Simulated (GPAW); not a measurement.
# Conductance along a series: biphenyl-4,4'-dithiol between two Pt chains, part 3 of 4

Wanted: the trend of the zero-bias conductance over a family of junctions, biphenyl-4,4'-dithiol between two Pt chains.

GPAW 26.7.0; GPAW LCAO, PAW setups; Landauer transmission from Green's functions with principal layers (ASE), zero bias.

So far, conductance (G₀): step 2 (member of the series, box 13.3 × 9 Å, twist 0 degrees) 0.869; step 3 (another cell, twist 15 degrees) 0.847; step 4 (another cell, twist 30 degrees) 0.767; step 5 (another cell, twist 45 degrees) 0.618; step 6 (biphenyl-4,4'-dithiol between two Pt chains, rings twisted by …) 0.385.

## 7. Member of the series, box 12.6 × 11.7 Å: twist = 75

The cell differs from the one that the last finished run ended in (a 12.840 → 12.555 Å, b 11.011 → 11.749 Å; other edges change by under 0.2 %).

File run.py:

```python
import json
import numpy as np
from ase import Atoms
from ase.transport.calculators import TransportCalculator
from gpaw import GPAW, FermiDirac
from gpaw.lcao.tools import get_lcao_hamiltonian
from scipy.linalg import eigh

# The junction with lead layers at both ends, along the third cell vector
device = Atoms(
    ['Pt', 'Pt', 'Pt', 'Pt', 'Pt', 'Pt', 'Pt', 'S', 'C', 'H', 'H', 'C', 'C', 'C', 'C', 'H', 'H', 'C', 'H', 'C', 'H', 'C', 'C', 'C', 'C', 'H', 'C', 'H', 'S', 'Pt', 'Pt', 'Pt', 'Pt', 'Pt', 'Pt', 'Pt'],
    positions=[
        [6.27762, 5.87444, 1.20000],
        [6.27762, 5.87444, 3.60000],
        [6.27762, 5.87444, 6.00000],
        [6.27762, 5.87444, 8.40000],
        [6.27762, 5.87444, 10.80000],
        [6.27762, 5.87444, 13.20000],
        [6.27762, 5.87444, 15.60000],
        [6.71358, 4.52517, 17.47401],
        [6.86705, 4.71583, 19.23536],
        [5.30316, 6.20059, 19.40998],
        [8.44460, 3.25000, 19.41499],
        [6.05015, 5.60759, 19.93153],
        [7.80130, 3.95409, 19.93773],
        [6.17594, 5.74320, 21.31894],
        [7.92458, 4.09073, 21.32498],
        [5.51898, 6.43780, 21.83935],
        [8.67134, 3.49376, 21.84529],
        [7.11523, 4.98815, 22.03977],
        [9.09585, 6.25317, 23.42721],
        [7.24458, 5.13076, 23.49900],
        [5.43360, 4.03931, 23.96708],
        [8.32682, 5.82265, 24.06587],
        [6.29078, 4.57710, 24.36830],
        [8.45080, 5.95817, 25.45318],
        [6.41185, 4.71264, 25.75613],
        [9.30524, 6.49463, 25.85937],
        [7.49048, 5.40874, 26.30311],
        [5.65572, 4.26588, 26.39669],
        [7.66449, 5.58150, 28.06443],
        [6.27762, 5.87444, 29.93880],
        [6.27762, 5.87444, 32.33880],
        [6.27762, 5.87444, 34.73880],
        [6.27762, 5.87444, 37.13880],
        [6.27762, 5.87444, 39.53880],
        [6.27762, 5.87444, 41.93880],
        [6.27762, 5.87444, 44.33880]],
    cell=[[12.55524, 0.0, 0.0], [0.0, 11.74889, 0.0], [0.0, 0.0, 45.5388]],
    pbc=True)

# One principal layer of the lead: the first 5 atoms of the device
lead = Atoms(
    ['Pt', 'Pt', 'Pt', 'Pt', 'Pt'],
    positions=[
        [6.27762, 5.87444, 1.20000],
        [6.27762, 5.87444, 3.60000],
        [6.27762, 5.87444, 6.00000],
        [6.27762, 5.87444, 8.40000],
        [6.27762, 5.87444, 10.80000]],
    cell=[[12.55524, 0.0, 0.0], [0.0, 11.74889, 0.0], [0.0, 0.0, 12.0]],
    pbc=True)

settings = dict(mode='lcao', basis='dzp', xc='PBE', h=0.2,
                occupations=FermiDirac(0.1), maxiter=250,
                mixer=dict(beta=0.1, nmaxold=8, weight=100.0),
                convergence=dict(density=0.0001))
energies = np.arange(-3, 3 + 1e-9, 0.075)
eta = 0.0001
n1, n2 = 1, 1
# k and -k transmit alike, so half of the mesh across the current serves
mesh = [(i, j) for i in range(n1) for j in range(n2) if (i, j) <= (-i % n1, -j % n2)]
weights = np.array([1 if (i, j) == (-i % n1, -j % n2) else 2 for i, j in mesh]) / (n1 * n2)


def ground_state(atoms, size, txt):
    atoms.calc = GPAW(kpts={'size': size, 'gamma': True}, symmetry={'tolerance': 1e-3}, txt=txt, **settings)
    atoms.get_potential_energy()
    return atoms.calc.get_fermi_level()


def blocks(atoms, fermi, points, nz, cells):
    """H - E_F S and S between cell 0 and the cells above it, at each point across the current."""
    kz = np.arange(nz) / nz
    calc = atoms.calc.fixed_density(kpts=[(*k, z) for k in points for z in kz], symmetry='off', txt=None)
    H, S = get_lcao_hamiltonian(calc)
    H = (H - fermi * S).reshape(len(H), len(points), nz, *S.shape[1:])
    S = S.reshape(H.shape[1:])
    phases = [np.exp(-2j * np.pi * kz * R) / nz for R in cells]
    return [(np.einsum('skzij,z->ksij', H, p), np.einsum('kzij,z->kij', S, p)) for p in phases]


def pair(a, b):
    return np.block([[a, b], [b.T.conj(), a]])


def count_channels(h, s, cells, nk=240):
    """Half the number of times that the lead's bands cross each energy, unfolded to its shortest repeat."""
    b = len(h) // cells
    bands = []
    for k in (np.arange(nk + 1) + 0.5) / nk:
        hk, sk = h[:b, :b].copy(), s[:b, :b].copy()
        for R in range(1, cells):
            phase, block = np.exp(2j * np.pi * k * R), slice(R * b, (R + 1) * b)
            hk += h[:b, block] * phase + (h[:b, block] * phase).T.conj()
            sk += s[:b, block] * phase + (s[:b, block] * phase).T.conj()
        w, u = eigh(sk)
        x = u[:, w > 1e-5] / w[w > 1e-5]**0.5  # drop near-dependent combinations
        bands.append(np.r_[eigh(x.T.conj() @ hk @ x, eigvals_only=True), [1e9] * (w <= 1e-5).sum()])
    below = np.array(bands)[:, :, None] < energies
    return (below[1:] != below[:-1]).sum((0, 1)) / 2


fermi_lead = ground_state(lead, (1, 1, 10), 'lead.txt')
fermi_device = ground_state(device, (1, 1, 2), 'device.txt')
T, channels, eigen, tail, misfit, shifts = [], [], [], 0.0, 0.0, []
for first in range(0, len(mesh), 85):
    points = [(i / n1, j / n2) for i, j in mesh[first:first + 85]]
    (H0k, S0k), (H1k, S1k), (H2k, _) = blocks(lead, fermi_lead, points, 5, range(3))
    [(Hk, Sk)] = blocks(device, fermi_device, points, 2, [0])
    tail = max(tail, abs(H2k).max())
    for H0, S0, H1, S1, H, S in zip(H0k, S0k, H1k, S1k, Hk, Sk):
        n = len(S0)
        # Shift the lead onto the potential of the device's first layer
        shift = ((H[:, 0, 0] - H0[:, 0, 0]) / S0[0, 0]).real.mean()
        shifts.append(shift)
        misfit = max(misfit, abs(H[:, :n, :n] - H0 - shift * S0).max())
        Tk, Ck, Ek = [], [], []
        for s in range(len(H)):
            t = s % len(H0)  # a lead without moments serves both spins
            h1, s1 = pair(H0[t] + shift * S0, H1[t] + shift * S1), pair(S0, S1)
            leads = dict(h1=h1, s1=s1, energies=energies, eta=eta, eta1=eta, eta2=eta)
            calc = TransportCalculator(h=H[s], s=S, eigenchannels=3, **leads)
            Tk.append(calc.get_transmission())
            Ek.append(np.sort(calc.eigenchannels_ne, axis=0)[::-1])
            Ck.append(count_channels(h1, s1, 10))
        T.append(Tk)
        channels.append(Ck)
        eigen.append(Ek)
T, channels = np.array(T), np.array(channels)
mean, open_channels = np.einsum('kse,k->se', T, weights), np.einsum('kse,k->se', channels, weights)

print(f'basis functions: device {len(S)}, principal layer {n}')
print(f'Fermi level: lead {fermi_lead:.4f} eV, device {fermi_device:.4f} eV; lead shifted by {np.mean(shifts):.4f} eV')
print(f'largest coupling past the next layer {tail:.2e} eV, largest misfit of the first layer {misfit:.3f} eV')
print('  E-E_F (eV)   ' + 'T (one spin)  channels')
for e, t, c in zip(energies, mean.T, open_channels.T):
    print(f'{e:10.3f}  ', *[f'{x:11.4e}' for x in t], *[f'{x:9.4f}' for x in c])

kT = 8.617333e-5 * 77
fine = np.linspace(energies[0], energies[-1], 4001)
both = np.exp(np.interp(fine, energies, np.log(np.maximum(mean.sum(0) * 2 / len(mean), 1e-30))))
fermi = lambda mu: 1 / (1 + np.exp(np.clip((fine - mu) / kT, -200, 200)))
slope = fermi(0) * (1 - fermi(0)) / kT
G = np.trapezoid(both * slope, fine) / 2
seebeck = -np.trapezoid(both * slope * fine, fine) / (2 * G * 77) * 1e6
print(f'conductance at 77 K: {G:.5g} G0 a cell; thermopower {seebeck:.4g} uV/K')
bias = [0.1, 0.2, 0.5, 1.0, 1.5, 2.0]
current = [38.74 * np.trapezoid(both * (fermi(V / 2) - fermi(-V / 2)), fine) for V in bias]
for V, I in zip(bias, current):
    print(f'current from the zero-bias T(E) at {V} V: {I:.5g} uA')
zero = abs(energies).argmin()
json.dump(dict(energies=energies.tolist(), T=mean.tolist(), channels=open_channels.tolist(), G=G, seebeck=seebeck,
               bias=bias, current=current, tail=tail, misfit=misfit, shift=np.mean(shifts), n_device=len(S), n_lead=n,
               fermi=[fermi_lead, fermi_device], energy=device.get_potential_energy(),
               moments=device.get_magnetic_moments().tolist(), mesh=mesh, weights=weights.tolist(),
               T_k=T[:, :, zero].tolist(), eigen=np.array(eigen[0]).tolist()), open('result.json', 'w'))
```

The run is started by

```console
OMP_NUM_THREADS=1 OPENBLAS_NUM_THREADS=1 python run.py
```

Output:

```text
basis functions: device 600, principal layer 135
Fermi level: lead -5.1434 eV, device -4.8176 eV; lead shifted by 0.0032 eV
largest coupling past the next layer 8.09e-06 eV, largest misfit of the first layer 0.203 eV
  E-E_F (eV)   T (one spin)  [channel counts left out]
    -3.000    2.2089e-02
    -2.925    6.8025e-02
    -2.850    2.2766e-01
[...]
2.925    2.1698e-03
     3.000    3.7994e-03
conductance at 77 K: 0.13201 G0 a cell; thermopower 9.06 uV/K
current from the zero-bias T(E) at 0.1 V: 1.0267 uA
current from the zero-bias T(E) at 0.2 V: 2.0867 uA
current from the zero-bias T(E) at 0.5 V: 5.1526 uA
current from the zero-bias T(E) at 1.0 V: 6.4427 uA
current from the zero-bias T(E) at 1.5 V: 7.5461 uA
current from the zero-bias T(E) at 2.0 V: 8.6891 uA
```

Elapsed: 7 min, on 1 thread of Arm Neoverse V1, shared host; peak memory 2.6 GiB.

One spin. Transmission, zone mean against energy, zero at the Fermi level:

| energy (eV) | transmission, zone mean |
| --- | --- |
| -3.00 | 0.0221 |
| -2.85 | 0.228 |
| -2.70 | 0.734 |
| -2.55 | 0.571 |
| -2.33 | 0.206 |
| -2.17 | 0.133 |
| -2.02 | 0.107 |
| -1.88 | 0.103 |
| -1.73 | 0.119 |
| -1.57 | 0.154 |
| -1.35 | 0.227 |
| -1.20 | 0.119 |
| -1.05 | 0.0921 |
| -0.90 | 0.0569 |
| -0.75 | 0.0531 |
| -0.60 | 0.0572 |
| -0.38 | 0.0326 |
| -0.23 | 0.213 |
| -0.15 | 0.235 |
| -0.07 | 0.185 |
| 0.00 | 0.132 |
| 0.07 | 0.0897 |
| 0.23 | 0.0379 |
| 0.38 | 0.0151 |
| 0.60 | 0.00449 |
| 0.75 | 3.9e-4 |
| 0.90 | 2.0e-4 |
| 1.05 | 1.4e-4 |
| 1.20 | 1.1e-4 |
| 1.35 | 1.0e-4 |
| 1.57 | 9.6e-5 |
| 1.73 | 9.9e-5 |
| 1.88 | 1.1e-4 |
| 2.02 | 1.3e-4 |
| 2.17 | 1.6e-4 |
| 2.33 | 2.1e-4 |
| 2.55 | 3.8e-4 |
| 2.70 | 6.6e-4 |
| 2.85 | 0.00136 |
| 3.00 | 0.00380 |

The conductance, 0.132 G₀, lies 66 % below that of the member before.

## 8. Junction, box 11.9 × 13 Å: twist = 90

The cell differs from the one that the last finished run ended in (a 12.555 → 11.856 Å, b 11.749 → 12.989 Å; other edges change by under 0.2 %).

Edit run.py of step 7 so:

```diff
@@ -12,39 +12,39 @@
     positions=[
-        [6.27762, 5.87444, 1.20000],
-        [6.27762, 5.87444, 3.60000],
-        [6.27762, 5.87444, 6.00000],
-        [6.27762, 5.87444, 8.40000],
-        [6.27762, 5.87444, 10.80000],
-        [6.27762, 5.87444, 13.20000],
-        [6.27762, 5.87444, 15.60000],
-        [6.71358, 4.52517, 17.47401],
-        [6.86705, 4.71583, 19.23536],
-        [5.30316, 6.20059, 19.40998],
-        [8.44460, 3.25000, 19.41499],
-        [6.05015, 5.60759, 19.93153],
-        [7.80130, 3.95409, 19.93773],
-        [6.17594, 5.74320, 21.31894],
-        [7.92458, 4.09073, 21.32498],
-        [5.51898, 6.43780, 21.83935],
-        [8.67134, 3.49376, 21.84529],
-        [7.11523, 4.98815, 22.03977],
-        [9.09585, 6.25317, 23.42721],
-        [7.24458, 5.13076, 23.49900],
-        [5.43360, 4.03931, 23.96708],
-        [8.32682, 5.82265, 24.06587],
-        [6.29078, 4.57710, 24.36830],
-        [8.45080, 5.95817, 25.45318],
-        [6.41185, 4.71264, 25.75613],
-        [9.30524, 6.49463, 25.85937],
-        [7.49048, 5.40874, 26.30311],
-        [5.65572, 4.26588, 26.39669],
-        [7.66449, 5.58150, 28.06443],
-        [6.27762, 5.87444, 29.93880],
-        [6.27762, 5.87444, 32.33880],
-        [6.27762, 5.87444, 34.73880],
-        [6.27762, 5.87444, 37.13880],
-        [6.27762, 5.87444, 39.53880],
-        [6.27762, 5.87444, 41.93880],
-        [6.27762, 5.87444, 44.33880]],
-    cell=[[12.55524, 0.0, 0.0], [0.0, 11.74889, 0.0], [0.0, 0.0, 45.5388]],
+        [5.92818, 6.49444, 1.20000],
+        [5.92818, 6.49444, 3.60000],
+        [5.92818, 6.49444, 6.00000],
+        [5.92818, 6.49444, 8.40000],
+        [5.92818, 6.49444, 10.80000],
+        [5.92818, 6.49444, 13.20000],
+        [5.92818, 6.49444, 15.60000],
+        [5.15940, 5.36431, 17.51162],
+        [5.44112, 5.38959, 19.26726],
+        [5.67717, 7.53620, 19.39819],
+        [5.23588, 3.25000, 19.48993],
+        [5.66954, 6.59220, 19.93716],
+        [5.41668, 4.19770, 19.99194],
+        [5.88283, 6.59939, 21.32048],
+        [5.62928, 4.20750, 21.37508],
+        [6.04776, 7.55216, 21.82040],
+        [5.61833, 3.26127, 21.91291],
+        [5.86716, 5.40787, 22.06344],
+        [8.23805, 5.17030, 23.39405],
+        [6.08969, 5.41777, 23.51836],
+        [4.00107, 5.65861, 24.03766],
+        [7.38127, 5.29155, 24.05426],
+        [5.01671, 5.55134, 24.41438],
+        [7.59360, 5.30029, 25.43745],
+        [5.22676, 5.56187, 25.79817],
+        [8.60637, 5.19357, 25.81920],
+        [6.51763, 5.44151, 26.31427],
+        [4.37024, 5.66236, 26.45993],
+        [6.80073, 5.44299, 28.06989],
+        [5.92818, 6.49444, 29.98186],
+        [5.92818, 6.49444, 32.38186],
+        [5.92818, 6.49444, 34.78186],
+        [5.92818, 6.49444, 37.18186],
+        [5.92818, 6.49444, 39.58186],
+        [5.92818, 6.49444, 41.98186],
+        [5.92818, 6.49444, 44.38186]],
+    cell=[[11.85637, 0.0, 0.0], [0.0, 12.98888, 0.0], [0.0, 0.0, 45.58186]],
     pbc=True)
@@ -55,8 +55,8 @@
     positions=[
-        [6.27762, 5.87444, 1.20000],
-        [6.27762, 5.87444, 3.60000],
-        [6.27762, 5.87444, 6.00000],
-        [6.27762, 5.87444, 8.40000],
-        [6.27762, 5.87444, 10.80000]],
-    cell=[[12.55524, 0.0, 0.0], [0.0, 11.74889, 0.0], [0.0, 0.0, 12.0]],
+        [5.92818, 6.49444, 1.20000],
+        [5.92818, 6.49444, 3.60000],
+        [5.92818, 6.49444, 6.00000],
+        [5.92818, 6.49444, 8.40000],
+        [5.92818, 6.49444, 10.80000]],
+    cell=[[11.85637, 0.0, 0.0], [0.0, 12.98888, 0.0], [0.0, 0.0, 12.0]],
     pbc=True)
```

Output:

```text
basis functions: device 600, principal layer 135
Fermi level: lead -5.1749 eV, device -4.8568 eV; lead shifted by 0.0012 eV
largest coupling past the next layer 8.09e-06 eV, largest misfit of the first layer 0.187 eV
  E-E_F (eV)   T (one spin)  [channel counts left out]
    -3.000    9.9235e-03
    -2.925    9.2471e-03
    -2.850    9.9546e-03
[...]
2.925    1.8693e-05
     3.000    3.8221e-05
conductance at 77 K: 0.013673 G0 a cell; thermopower 7.485 uV/K
current from the zero-bias T(E) at 0.1 V: 0.10605 uA
current from the zero-bias T(E) at 0.2 V: 0.214 uA
current from the zero-bias T(E) at 0.5 V: 0.53578 uA
current from the zero-bias T(E) at 1.0 V: 0.76753 uA
current from the zero-bias T(E) at 1.5 V: 0.98455 uA
current from the zero-bias T(E) at 2.0 V: 1.195 uA
```

Wall time 6.3 min (1 thread); peak memory 2.6 GiB.

The conductance, 0.0137 G₀, lies a factor of 9.7 below that of the member before.

## 9. The series together

Times are for 1 thread of Arm Neoverse V1, shared host. The series side by side:

| no. | twist (degrees) | conductance (G₀) | thermopower (μV/K) | time | memory (GiB) |
| --- | --- | --- | --- | --- | --- |
| 1 | 0 | 0.8688 | 4.014 | 6.1 min | 2.2 |
| 2 | 15 | 0.8466 | 4.349 | 6.7 min | 2.2 |
| 3 | 30 | 0.7674 | 5.311 | 6.1 min | 2.3 |
| 4 | 45 | 0.6181 | 6.595 | 5.9 min | 2.4 |
| 5 | 60 | 0.3851 | 8.150 | 6.2 min | 2.5 |
| 6 | 75 | 0.1320 | 9.060 | 7 min | 2.6 |
| 7 | 90 | 0.01367 | 7.485 | 6.3 min | 2.6 |

The runs together. Table of transmission, zone mean by energy, zero at the Fermi level:

| energy (eV) | 0 | 15 | 30 | 60 | 75 | 90 |
| --- | --- | --- | --- | --- | --- | --- |
| -3.0000 | 0.132 | 0.148 | 0.221 | 0.418 | 0.0221 | 0.00992 |
| -2.7750 | 0.334 | 0.351 | 0.415 | 0.891 | 0.538 | 0.0124 |
| -2.6250 | 0.685 | 0.705 | 0.768 | 0.991 | 0.717 | 0.0179 |
| -2.4750 | 0.987 | 0.992 | 0.998 | 0.828 | 0.404 | 0.0167 |
| -2.4000 | 0.987 | 0.980 | 0.952 | 0.663 | 0.282 | 0.0157 |
| -2.2500 | 0.862 | 0.842 | 0.777 | 0.434 | 0.161 | 0.0150 |
| -2.0250 | 0.766 | 0.737 | 0.653 | 0.310 | 0.107 | 0.0157 |
| -1.7250 | 0.916 | 0.888 | 0.796 | 0.344 | 0.119 | 0.0188 |
| -1.5000 | 0.997 | 0.992 | 0.953 | 0.526 | 0.176 | 0.0230 |
| -1.4250 | 0.999 | 0.996 | 0.970 | 0.582 | 0.205 | 0.0241 |
| -1.2750 | 0.980 | 0.966 | 0.912 | 0.554 | 0.214 | 0.0208 |
| -0.9750 | 0.553 | 0.525 | 0.449 | 0.194 | 0.0667 | 0.0109 |
| -0.7500 | 0.415 | 0.395 | 0.340 | 0.149 | 0.0531 | 0.0108 |
| -0.5250 | 0.431 | 0.411 | 0.347 | 0.144 | 0.0497 | 0.00932 |
| -0.2250 | 0.989 | 0.995 | 0.985 | 0.599 | 0.213 | 0.0227 |
| -0.1500 | 0.996 | 0.997 | 0.982 | 0.633 | 0.235 | 0.0222 |
| 0.0000 | 0.874 | 0.851 | 0.771 | 0.386 | 0.132 | 0.0137 |
| 0.2250 | 0.371 | 0.349 | 0.295 | 0.119 | 0.0379 | 0.00483 |
| 0.5250 | 0.0802 | 0.0754 | 0.0617 | 0.0226 | 0.00694 | 0.00140 |
| 0.7500 | 0.00672 | 0.00605 | 0.00448 | 0.00130 | 3.9e-4 | 1.6e-5 |
| 0.9750 | 0.00338 | 0.00304 | 0.00223 | 6.2e-4 | 1.6e-4 | 1.0e-6 |
| 1.2750 | 0.00252 | 0.00226 | 0.00164 | 4.3e-4 | 1.1e-4 | 1.2e-8 |
| 1.5000 | 0.00251 | 0.00224 | 0.00160 | 4.1e-4 | 9.6e-5 | 4.1e-8 |
| 1.7250 | 0.00295 | 0.00260 | 0.00181 | 4.3e-4 | 9.9e-5 | 1.8e-7 |
| 2.0250 | 0.00495 | 0.00425 | 0.00276 | 5.8e-4 | 1.3e-4 | 5.0e-7 |
| 2.2500 | 0.0106 | 0.00864 | 0.00497 | 8.7e-4 | 1.8e-4 | 9.4e-7 |
| 2.4750 | 0.0508 | 0.0343 | 0.0139 | 0.00160 | 3.0e-4 | 1.9e-6 |
| 2.6250 | 0.756 | 0.308 | 0.0492 | 0.00287 | 4.9e-4 | 3.3e-6 |
| 2.7750 | 0.0909 | 0.163 | 0.849 | 0.00653 | 9.2e-4 | 6.8e-6 |
| 3.0000 | 0.0521 | 0.0149 | 0.0385 | 0.0671 | 0.00380 | 3.8e-5 |

The runs together. The current through one cell, from the zero-bias transmission by bias:

| bias (V) | 0 (μA) | 15 (μA) | 30 (μA) | 60 (μA) | 75 (μA) | 90 (μA) |
| --- | --- | --- | --- | --- | --- | --- |
| 0.100 | 6.67 | 6.50 | 5.90 | 2.99 | 1.03 | 0.106 |
| 0.200 | 13.1 | 12.8 | 11.7 | 6.03 | 2.09 | 0.214 |
| 0.500 | 30.0 | 29.4 | 27.2 | 14.7 | 5.15 | 0.536 |
| 1.000 | 41.9 | 40.6 | 36.7 | 18.5 | 6.44 | 0.768 |
| 1.500 | 51.0 | 49.3 | 44.1 | 21.7 | 7.55 | 0.985 |
| 2.000 | 60.4 | 58.2 | 51.7 | 25.0 | 8.69 | 1.20 |

(Continued in part 4 of 4.)

[Logs are printed without paths, hosts, clocks, repeated set-up lines and the standing remarks that a program may print on its own settings, such as how far it seeks lower states.]

[Hosts, paths, dates, database ids (printed as entryN), source tags and the programs' standing remarks are cut or masked in the printed files.]
